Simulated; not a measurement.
## The PbS/CaS superlattice along [001]: levels across the interface

Wanted: how the levels line up in the PbS/CaS superlattice along [001]. Spin–orbit coupling is left out of the bands throughout.

Program: an electronic-structure code. Level of theory: DFT, PBE, plane-wave PAW, default files, scalar-relativistic. Results are calculated unless marked as measured.

## (1) The structure

The cell holds 16 atoms: 4 Pb, 8 S and 4 Ca. Cell: a = 4.107 Å, b = 4.107 Å, c = 23.235 Å, α = 90.0°, β = 90.0°, γ = 90.0°. It derives from PbS and CaS. How the cell was made: superlattice; lower half PbS; upper half CaS; 4 atomic planes a side; in-plane lattice 5.8088 Å as the cubic edge. The structure's axis is c.

## (2) Relaxation

Atoms near a foreign or missing neighbour move off the ideal sites, so they are relaxed first.

Contents of input.yaml:

```yaml
crystal:
  lattice:
    - [4.1074065152, 0.0, 0.0]
    - [0.0, 4.1074065152, 0.0]
    - [0.0, 0.0, 23.235]
  atoms:
    - { symbol: Pb, position: [0.0, 0.0, 0.0] }
    - { symbol: S, position: [0.5, 0.5, 0.0] }
    - { symbol: Pb, position: [0.5, 0.5, 0.1292263826] }
    - { symbol: S, position: [0.0, 0.0, 0.1292263826] }
    - { symbol: Pb, position: [0.0, 0.0, 0.2584527652] }
    - { symbol: S, position: [0.5, 0.5, 0.2584527652] }
    - { symbol: Pb, position: [0.5, 0.5, 0.3876791478] }
    - { symbol: S, position: [0.0, 0.0, 0.3876791478] }
    - { symbol: Ca, position: [0.0, 0.0, 0.5169055304] }
    - { symbol: S, position: [0.5, 0.5, 0.5169055304] }
    - { symbol: Ca, position: [0.5, 0.5, 0.6376791478] }
    - { symbol: S, position: [0.0, 0.0, 0.6376791478] }
    - { symbol: Ca, position: [0.0, 0.0, 0.7584527652] }
    - { symbol: S, position: [0.5, 0.5, 0.7584527652] }
    - { symbol: Ca, position: [0.5, 0.5, 0.8792263826] }
    - { symbol: S, position: [0.0, 0.0, 0.8792263826] }
kpoints:
  mp_grid: { grid: [6, 6, 1] }
scf:
  occupations: { method: fermi_dirac, width: 0.02 }
  n_extra_bands: 16
hamiltonian:
  xc: pbe
  pseudopotentials: { kind: paw }
output:
  forces: true
relax:
  f_tol: 0.03
  max_steps: 40
  cell: { fix: [a, b, angles] }
```

The run is started by

```bash
$ dft run input.yaml --threads 8 --pin off --max-ram 12288MiB --backend cpu --events-out ev --progress --plain --runs-dir out
```

Numbers of over 12 decimals in the logs are rounded to 6 here.

Log:

```text
scf.n_extra_bands = 16 over 72 filled bands (N_el = 144.0): the run solves 88 bands
Engine: dft, aarch64-unknown-linux-gnu
Pseudopotentials: kind: paw
Pseudopotential: Pb, paw, valence charge 14, recommended cutoff 420 eV (normal), Pb.paw
Pseudopotential: S, paw, valence charge 6, recommended cutoff 420 eV (normal), S.paw
Pseudopotential: Ca, paw, valence charge 10, recommended cutoff 420 eV (normal), Ca.paw
Functional definition: PBE
  parameter kappa = 0.804
  parameter beta = 0.066725
  exchange = pbe_x(kappa = kappa, mu = beta*pi^2/3)
  correlation = pbe_c(beta = beta)
Crystal: 16 atoms, lattice volume = 391.993 Å³
Basis set: ecut = 420 eV, 7653 PW (Γ), exchange–correlation on 60×60×320 points (8 copies of the dense FFT grid, shifted against one another)
Bands: 88, of which v1, the nominal top of the filled ones, is band 72 counted from 1 (71 counted from 0)
Symmetry: 8 space group operations
Space group: P4mm (ITA 99), of the structure as read, at distance tolerance 7.3e-5 Å
k-points: 10 of 36
Non-local potential: Pb, projectors of the file, l = 0: 2, l = 1: 2, l = 2: 2, l = 3: 2
Non-local potential: S, projectors of the file, l = 0: 2, l = 1: 2, l = 2: 2
Non-local potential: Ca, projectors of the file, l = 0: 3, l = 1: 2, l = 2: 2
PAW form: soft (Blöchl's): semilocal exchange-correlation on the pseudo side does not see the compensation charge
PAW one-centre angular grid: Pb, 590 points (default); XC on 64 Gauss nodes
PAW one-centre angular grid: S, 110 points (default); XC on 64 Gauss nodes
PAW one-centre angular grid: Ca, 110 points (default); XC on 64 Gauss nodes
Initial density: superposition of atomic densities (neutral atoms: chi_scale 0, normalization atom), corrected by the library's trained network
Initial wavefunctions: pseudopotential atomic-orbital guess
Functional: x = pbe(κ = 0.804, μ = 0.219515), c = pbe(β = 0.066725)
SCF iter   1: F=—  HF=-62130.903233 eV  |F-HF|=—  |Δ(HF+E_count)|=         —  Δρ=8.99e-4  dr2=4.39e-2  ethr=1.77e-3  ⟨swp⟩=11.7  Hψ=4728  notcnv=0  defer=16
preconditioner: auto → Resta (q_TF=auto, 2.309 Å⁻¹)  ε∞=3.2  [insulator: Δε(μ)=0.841 eV  Ē_g=14.706 eV  σ=0.020 eV  W_gap=1.00  n_scr=88 (ndim 8)  ℏωp=21.9 eV  f_vac=0.000  D(μ)=0.00/eV (n_scr^D=0)  ε∞_Penn≈3.2]
SCF iter   2: F=—  HF=-62130.904333 eV  |F-HF|=—  |Δ(HF+E_count)|=   1.10e-3  Δρ=6.61e-4  dr2=5.96e-3  ethr=3.05e-5  ⟨swp⟩=2.9  Hψ=1435  notcnv=0  defer=87
SCF iter   3: F=—  HF=-62130.903503 eV  |F-HF|=—  |Δ(HF+E_count)|=   8.30e-4  Δρ=2.32e-4  dr2=1.58e-3  ethr=4.14e-6  ⟨swp⟩=2.0  Hψ=1031  notcnv=0  defer=87
SCF iter   4: F=—  HF=-62130.903285 eV  |F-HF|=—  |Δ(HF+E_count)|=   2.18e-4  Δρ=9.54e-5  dr2=7.18e-5  ethr=1.09e-6  ⟨swp⟩=2.0  Hψ=902  notcnv=0  defer=87
SCF iter   5: F=—  HF=-62130.904140 eV  |F-HF|=—  |Δ(HF+E_count)|=   8.55e-4  Δρ=2.38e-5  dr2=6.87e-6  ethr=4.99e-8  ⟨swp⟩=2.0  Hψ=1339  notcnv=0  defer=90
SCF iter   6: F=—  HF=-62130.904141 eV  |F-HF|=—  |Δ(HF+E_count)|=   3.11e-7  Δρ=7.44e-6  dr2=1.47e-6  ethr=4.77e-9  ⟨swp⟩=2.0  Hψ=1099  notcnv=0  defer=92
SCF iter   7: F=-62130.904140 eV  HF=-62130.904141 eV  |F-HF|=5.41e-8  |Δ(HF+E_count)|=   5.70e-8  Δρ=2.09e-6  dr2=8.53e-8  ethr=6.94e-11  ⟨swp⟩=4.0  Hψ=3261  notcnv=0
SCF 1 converged in 7 iterations: F = -62130.904140 eV  dr2 = 8.53e-8
  greatest PAW one-centre occupation: 0.995 electrons in one spin orbital (limit 2), on the Ca atom at site 14 (counted from 0), in its partial waves of l = 0
relax step   1: F+E_penalty+E_count = -62130.90414048 eV  Δ(F+E_penalty+E_count) = +0.000e0 eV  max|allowed force component| = 4.577e-1 eV/Å  Δτ_max = 0.0000 Å  P = +2.115 GPa  Ω = 391.993 Å³  fix = [a, b, alpha, beta, gamma]  reactions: a +2.183, b +2.183 GPa  (7 SCF iters, dr2 threshold 1.00e-7 eV, accepted)
Crystal: 16 atoms, lattice volume = 399.784 Å³
Basis set: ecut = 420 eV, 7839 PW (Γ), exchange–correlation on 60×60×320 points (8 copies of the dense FFT grid, shifted against one another)
Initial density: handed on by an earlier stage of this run
Initial wavefunctions: those handed on with the density
iter 1 solved again at ethr=1.91e-4 eV; its pass at ethr=3.10e-3 eV (dr2=2.76e-1 eV) is discarded
SCF iter   1: F=—  HF=-62131.011332 eV  |F-HF|=—  |Δ(HF+E_count)|=         —  Δρ=5.54e-3  dr2=2.79e-1  ethr=1.91e-4  ⟨swp⟩=6.2  Hψ=4878  notcnv=0  defer=3
preconditioner: auto → Resta (q_TF=auto, 2.301 Å⁻¹)  ε∞=3.2  [insulator: Δε(μ)=0.806 eV  Ē_g=14.641 eV  σ=0.020 eV  W_gap=1.00  n_scr=88 (ndim 8)  ℏωp=21.7 eV  f_vac=0.000  D(μ)=0.00/eV (n_scr^D=0)  ε∞_Penn≈3.2]
SCF iter   2: F=—  HF=-62130.958123 eV  |F-HF|=—  |Δ(HF+E_count)|=   5.32e-2  Δρ=2.59e-3  dr2=4.18e-2  ethr=1.91e-4  ⟨swp⟩=5.1  Hψ=1994  notcnv=0  defer=15
SCF iter   3: F=—  HF=-62130.951914 eV  |F-HF|=—  |Δ(HF+E_count)|=   6.21e-3  Δρ=8.02e-4  dr2=3.76e-3  ethr=2.90e-5  ⟨swp⟩=3.3  Hψ=1785  notcnv=0  defer=60
SCF iter   4: F=—  HF=-62130.952024 eV  |F-HF|=—  |Δ(HF+E_count)|=   1.10e-4  Δρ=1.69e-4  dr2=1.87e-4  ethr=2.61e-6  ⟨swp⟩=2.0  Hψ=1141  notcnv=0  defer=65
SCF iter   5: F=—  HF=-62130.952883 eV  |F-HF|=—  |Δ(HF+E_count)|=   8.59e-4  Δρ=5.67e-5  dr2=1.63e-5  ethr=1.30e-7  ⟨swp⟩=2.0  Hψ=1488  notcnv=0  defer=65
SCF iter   6: F=-62130.952892 eV  HF=-62130.952892 eV  |F-HF|=3.37e-7  |Δ(HF+E_count)|=   9.47e-6  Δρ=1.35e-5  dr2=1.40e-6  ethr=1.11e-9  ⟨swp⟩=5.0  Hψ=3192  notcnv=0
SCF 2 converged in 6 iterations: F = -62130.952892 eV  dr2 = 1.40e-6
  greatest PAW one-centre occupation: 0.995 electrons in one spin orbital (limit 2), on the Ca atom at site 8 (counted from 0), in its partial waves of l = 0
relax step   2: F+E_penalty+E_count = -62130.95289207 eV  Δ(F+E_penalty+E_count) = -4.875e-2 eV  max|allowed force component| = 3.627e-1 eV/Å  Δτ_max = 0.1612 Å  P = +0.900 GPa  Ω = 399.784 Å³  energy of the carried Pulay correction = -5.493e-4 eV  fix = [a, b, alpha, beta, gamma]  reactions: a +1.672, b +1.672 GPa  (6 SCF iters, dr2 threshold 1.60e-6 eV, accepted)
Crystal: 16 atoms, lattice volume = 398.408 Å³
Basis set: ecut = 420 eV, 7815 PW (Γ), exchange–correlation on 60×60×320 points (8 copies of the dense FFT grid, shifted against one another)
iter 1 solved again at ethr=2.42e-5 eV; its pass at ethr=3.10e-3 eV (dr2=3.48e-2 eV) is discarded
SCF iter   1: F=—  HF=-62131.009584 eV  |F-HF|=—  |Δ(HF+E_count)|=         —  Δρ=2.34e-3  dr2=3.50e-2  ethr=2.42e-5  ⟨swp⟩=7.5  Hψ=4761  notcnv=0  defer=3
preconditioner: auto → Resta (q_TF=auto, 2.303 Å⁻¹)  ε∞=3.2  [insulator: Δε(μ)=0.853 eV  Ē_g=14.672 eV  σ=0.020 eV  W_gap=1.00  n_scr=88 (ndim 8)  ℏωp=21.7 eV  f_vac=0.000  D(μ)=0.00/eV (n_scr^D=0)  ε∞_Penn≈3.2]
SCF iter   2: F=—  HF=-62131.000796 eV  |F-HF|=—  |Δ(HF+E_count)|=   8.79e-3  Δρ=9.72e-4  dr2=4.02e-3  ethr=2.42e-5  ⟨swp⟩=4.1  Hψ=1817  notcnv=0  defer=10
SCF iter   3: F=—  HF=-62131.000142 eV  |F-HF|=—  |Δ(HF+E_count)|=   6.54e-4  Δρ=3.15e-4  dr2=3.61e-4  ethr=2.79e-6  ⟨swp⟩=2.1  Hψ=1614  notcnv=0  defer=9
SCF iter   4: F=—  HF=-62131.000990 eV  |F-HF|=—  |Δ(HF+E_count)|=   8.47e-4  Δρ=4.21e-5  dr2=1.24e-5  ethr=2.51e-7  ⟨swp⟩=2.0  Hψ=1235  notcnv=0  defer=9
iter 5 did not close the SCF: its close was put off for the readings that it lacked (scf_convergence_deferred on its scf_iter line)
SCF iter   5: F=-62131.000993 eV  HF=-62131.000992 eV  |F-HF|=1.11e-7  |Δ(HF+E_count)|=   2.85e-6  Δρ=1.51e-5  dr2=1.49e-6  ethr=8.60e-9  ⟨swp⟩=2.0  Hψ=1361  notcnv=0  defer=9
SCF iter   6: F=-62131.000993 eV  HF=-62131.000993 eV  |F-HF|=2.06e-8  |Δ(HF+E_count)|=   7.39e-7  Δρ=3.96e-6  dr2=1.25e-7  ethr=1.04e-9  ⟨swp⟩=2.6  Hψ=3075  notcnv=0
SCF 3 converged in 6 iterations: F = -62131.000993 eV  dr2 = 1.25e-7
relax step   3: F+E_penalty+E_count = -62131.00099311 eV  Δ(F+E_penalty+E_count) = -4.810e-2 eV  max|allowed force component| = 1.021e-1 eV/Å  Δτ_max = 0.0618 Å  P = +1.077 GPa  Ω = 398.408 Å³  energy of the carried Pulay correction = -4.531e-4 eV  fix = [a, b, alpha, beta, gamma]  reactions: a +1.786, b +1.786 GPa  (6 SCF iters, dr2 threshold 1.60e-6 eV, accepted)
[...]
relax step   4: F+E_penalty+E_count = -62131.00933376 eV  Δ(F+E_penalty+E_count) = -8.341e-3 eV  max|allowed force component| = 2.656e-2 eV/Å  Δτ_max = 0.0399 Å  P = +1.220 GPa  Ω = 397.510 Å³  energy of the carried Pulay correction = -3.901e-4 eV  fix = [a, b, alpha, beta, gamma]  reactions: a +1.839, b +1.839 GPa  (6 SCF iters, dr2 threshold 6.51e-7 eV, accepted)
Initial wavefunctions: pseudopotential atomic-orbital guess (no wavefunctions were taken with the density)
iter 1 solved again at ethr=5.86e-7 eV; its pass at ethr=3.10e-3 eV (dr2=8.44e-4 eV) is discarded
SCF iter   1: F=—  HF=-62131.008886 eV  |F-HF|=—  |Δ(HF+E_count)|=         —  Δρ=1.93e-5  dr2=2.76e-7  ethr=5.86e-7  ⟨swp⟩=6.4  Hψ=7264  notcnv=0
eigensolver tolerance schedule: the retry pair's looser diagonalisation over-reported the residual by 3060.90 of it (diagonalisation noise at 1.38 of the residual, at the tolerance the schedule requests for it); recorded, not acted on — ethr = c·dr2/N_el stays at c = 1.0e-1
preconditioner: auto → Resta (q_TF=auto, 2.304 Å⁻¹)  ε∞=3.2  [insulator: Δε(μ)=0.892 eV  Ē_g=14.672 eV  σ=0.020 eV  W_gap=1.00  n_scr=88 (ndim 8)  ℏωp=21.7 eV  f_vac=0.000  D(μ)=0.00/eV (n_scr^D=0)  ε∞_Penn≈3.2]
SCF iter   2: F=—  HF=-62131.009735 eV  |F-HF|=—  |Δ(HF+E_count)|=   8.49e-4  Δρ=9.73e-6  dr2=6.02e-8  ethr=1.92e-10  ⟨swp⟩=2.9  Hψ=1768  notcnv=0
SCF iter   3: F=—  HF=-62131.009736 eV  |F-HF|=—  |Δ(HF+E_count)|=   1.33e-6  Δρ=2.07e-6  dr2=4.72e-9  ethr=4.18e-11  ⟨swp⟩=2.1  Hψ=1408  notcnv=0
SCF iter   4: F=—  HF=-62131.009736 eV  |F-HF|=—  |Δ(HF+E_count)|=   5.14e-8  Δρ=3.82e-7  dr2=4.09e-10  ethr=3.28e-12  ⟨swp⟩=2.0  Hψ=1148  notcnv=0
iter 5 did not close the SCF: its close was put off for the readings that it lacked (scf_convergence_deferred on its scf_iter line)
SCF iter   5: F=-62131.009736 eV  HF=-62131.009736 eV  |F-HF|=6.55e-11  |Δ(HF+E_count)|=  7.93e-10  Δρ=1.05e-7  dr2=5.45e-11  ethr=1.00e-12  ⟨swp⟩=2.1  Hψ=989  notcnv=0
SCF iter   6: F=-62131.009736 eV  HF=-62131.009736 eV  |F-HF|=7.28e-12  |Δ(HF+E_count)|=  1.02e-10  Δρ=3.13e-8  dr2=6.91e-12  ethr=1.00e-12  ⟨swp⟩=3.0  Hψ=2676  notcnv=0
SCF 5 converged in 6 iterations: F = -62131.009736 eV  dr2 = 6.91e-12
relax step   5: F+E_penalty+E_count = -62131.00973634 eV  Δ(F+E_penalty+E_count) = -4.026e-4 eV  max|allowed force component| = 2.642e-2 eV/Å  Δτ_max = 0.0000 Å  P = +1.220 GPa  Ω = 397.510 Å³  fix = [a, b, alpha, beta, gamma]  reactions: a +1.839, b +1.839 GPa  stress off target by 1.85e-2 GPa on what of the cell is left free  SCF on the basis re-selected at this cell (its energy is not comparable with the rows above)  (6 SCF iters)
basis re-selected at this cell: Δ(F+E_penalty+E_count) = -4.026e-4 eV, ΔP = +0.000 GPa vs the last step (what re-selecting the basis moved, of the pressure what is left beyond the Pulay correction that the steps carried, after the strain that the cell walked since its last selection, with what the two solves' SCF thresholds leave and, on support functions, any second-order correction that the steps lacked; it is no m [...]
SCF converged after 6 iterations
Free energy (F): -62131.009736 eV
Harris-Foulkes:  -62131.009736 eV  (|F-HF|=7.28e-12)
Internal energy: -62131.009736 eV  (E = F + TS)
E sigma→0 (E₀):  -62131.009736 eV
Fermi energy:    8.109536 eV
--- Per-component energies (eV) ---
  E_band       = -780.489757
  E_kinetic    = 3119.714981
  E_local      = -8902.375026  (includes V_loc(G=0)·N_el)
  E_nonlocal   = 1880.645181
  E_hartree    = 3332.878110
  E_xc         = -2218.266152
  E_vxc        = -1925.264939  (∫ρ·V_xc dr)
  E_paw        = -49847.936250  (= ΣΔE_a)
  E_vpaw       = -1618.966379  (= ΣTr[D̂ρ^β])
  E_aug_tail   = 0.000185  (compensation charges beyond the density's cutoff)
  E_ewald      = -9495.670766
  E_smearing   = -0.000000  (= −TS)
  E_closure    = 0.000000  (closes the sum)
  Σ components = -62131.009736   (vs F -62131.009736, Δ=0.00e0)
--- Forces (eV/Å), atoms counted from 1 ---
  atom   1  Pb     0.00000000     0.00000000    -0.01487762
  atom   2  S      0.00000000    -0.00000000    -0.01216511
  atom   3  Pb    -0.00000000    -0.00000000     0.02641572
  atom   4  S     -0.00000000     0.00000000     0.01571957
  atom   5  Pb     0.00000000     0.00000000    -0.02149693
  atom   6  S      0.00000000     0.00000000    -0.01969797
  atom   7  Pb    -0.00000000    -0.00000000     0.01939690
  atom   8  S     -0.00000000     0.00000000     0.00726641
  atom   9  Ca     0.00000000     0.00000000    -0.01466166
  atom  10  S     -0.00000000     0.00000000     0.00191111
  atom  11  Ca     0.00000000    -0.00000000    -0.00588960
  atom  12  S     -0.00000000     0.00000000     0.00825280
  atom  13  Ca    -0.00000000     0.00000000     0.00562836
  atom  14  S      0.00000000     0.00000000    -0.00256761
  atom  15  Ca    -0.00000000    -0.00000000     0.00910181
  atom  16  S      0.00000000    -0.00000000    -0.00233138
  max |Σ_I F_I| component: 4.80e-6 eV/Å
--- Stress (GPa, compression-positive) ---
        1.839298       0.000000       0.000000
        0.000000       1.839298      -0.000000
        0.000000      -0.000000      -0.018482
  P = ⅓ Tr σ = 1.2200 GPa (12.200 kbar)
--- Relaxed structure (4 steps of the walk, 4 accepted, 1 SCFs on fresh bases) ---
  F+E_penalty+E_count = -62131.00973634 eV   max|allowed force component| = 2.642e-2 eV/Å   (the final SCF, on the basis selected at the relaxed cell)
  cell:  # Å, volume = 397.5101 Å³
    - [4.1074065152, 0.0, 0]
    - [0.0, 4.1074065152, 0.0]
    - [0, 0.0, 23.562034]
  atoms:
    - { symbol: Pb, position: [0, 0.0, 0.00222313] }
    - { symbol: S, position: [0.5, 0.5, -0.00166139] }
    - { symbol: Pb, position: [0.5, 0.5, 0.131813] }
    - { symbol: S, position: [0, 0.0, 0.133931] }
    - { symbol: Pb, position: [0, 0.0, 0.260057] }
    - { symbol: S, position: [0.5, 0.5, 0.258000] }
    - { symbol: Pb, position: [0.5, 0.5, 0.389644] }
    - { symbol: S, position: [0, 0.0, 0.393629] }
    - { symbol: Ca, position: [0, 0.0, 0.514523] }
    - { symbol: S, position: [0.5, 0.5, 0.515401] }
    - { symbol: Ca, position: [0.5, 0.5, 0.636001] }
    - { symbol: S, position: [0, 0.0, 0.635512] }
    - { symbol: Ca, position: [0, 0.0, 0.755865] }
    - { symbol: S, position: [0.5, 0.5, 0.756368] }
    - { symbol: Ca, position: [0.5, 0.5, 0.877421] }
    - { symbol: S, position: [0, 0.0, 0.876518] }
```

It took 20 s on 8 threads of Arm Neoverse V2, shared host; peak memory 1.5 GiB.

The steps of the relaxation:

```csv
step,energy less that of the first step (eV),largest force component (eV/Å),pressure (GPa),volume (Å³)
1,0.0000,0.4577,2.11,391.99
2,-0.0488,0.3627,0.90,399.78
3,-0.0969,0.1021,1.08,398.41
4,-0.1052,0.0266,1.22,397.51
5*,-0.1056,0.0264,1.22,397.51
```

Relaxation steps marked * repeat the geometry before them on a plane-wave basis chosen anew for their cell, so energy and pressure can jump there.

Forces are held to the 8 operations that the run works with; a distortion that breaks them can't arise in this run.

```csv
cell as run,before,after,change
a (Å),4.107,4.107,+0.0 %
b (Å),4.107,4.107,+0.0 %
c (Å),23.235,23.562,+1.4 %
volume (Å³/atom),24.50,24.84,+1.4 %
```

The atoms that moved most (Å, as changes of fractional coordinates times the final cell):

| atom | dx | dy | dz | length |
| --- | --- | --- | --- | --- |
| S8 | 0.000 | 0.000 | 0.140 | 0.140 |
| S4 | 0.000 | 0.000 | 0.111 | 0.111 |
| S16 | 0.000 | 0.000 | -0.064 | 0.064 |
| Ca13 | 0.000 | 0.000 | -0.061 | 0.061 |
| Pb3 | 0.000 | 0.000 | 0.061 | 0.061 |
| Ca9 | 0.000 | 0.000 | -0.056 | 0.056 |
| Pb1 | 0.000 | 0.000 | 0.052 | 0.052 |
| S12 | 0.000 | 0.000 | -0.051 | 0.051 |

Final coordinates:

```cif
data_structure
_symmetry_space_group_name_H-M 'P 1'
_symmetry_Int_Tables_number 1
_cell_length_a 4.1074
_cell_length_b 4.1074
_cell_length_c 23.5620
_cell_angle_alpha 90.000
_cell_angle_beta 90.000
_cell_angle_gamma 90.000
_cell_volume 397.51
loop_
_atom_site_label
_atom_site_type_symbol
_atom_site_fract_x
_atom_site_fract_y
_atom_site_fract_z
_atom_site_occupancy
Pb1 Pb 0.00000 0.00000 0.00222 1
S2 S 0.50000 0.50000 0.99834 1
Pb3 Pb 0.50000 0.50000 0.13181 1
S4 S 0.00000 0.00000 0.13393 1
Pb5 Pb 0.00000 0.00000 0.26006 1
S6 S 0.50000 0.50000 0.25800 1
Pb7 Pb 0.50000 0.50000 0.38964 1
S8 S 0.00000 0.00000 0.39363 1
Ca9 Ca 0.00000 0.00000 0.51452 1
S10 S 0.50000 0.50000 0.51540 1
Ca11 Ca 0.50000 0.50000 0.63600 1
S12 S 0.00000 0.00000 0.63551 1
Ca13 Ca 0.00000 0.00000 0.75587 1
S14 S 0.50000 0.50000 0.75637 1
Ca15 Ca 0.50000 0.50000 0.87742 1
S16 S 0.00000 0.00000 0.87652 1
```

This step gave:

- free energy: -62131.0097 eV
- Fermi energy: 8.110 eV
- gap by band count: 0.8918 eV
- symmetry operations: 8
- pressure: 1.220 GPa

The relaxation ends with a largest force component of 0.026 eV/Å.

[end of part 1 of 4]

[Logs are printed without paths, hosts, clocks, repeated set-up lines and the standing remarks that a program may print on its own settings, such as how far it seeks lower states.]

[Hosts, paths, dates, database ids (printed as entryN), source tags and the programs' standing remarks are cut or masked in the printed files.]

[Maps of the electrostatic potential energy from the program leave out the sawtooth potential of an applied field or a dipole correction, so their vacuum need not be flat; work functions include it.]
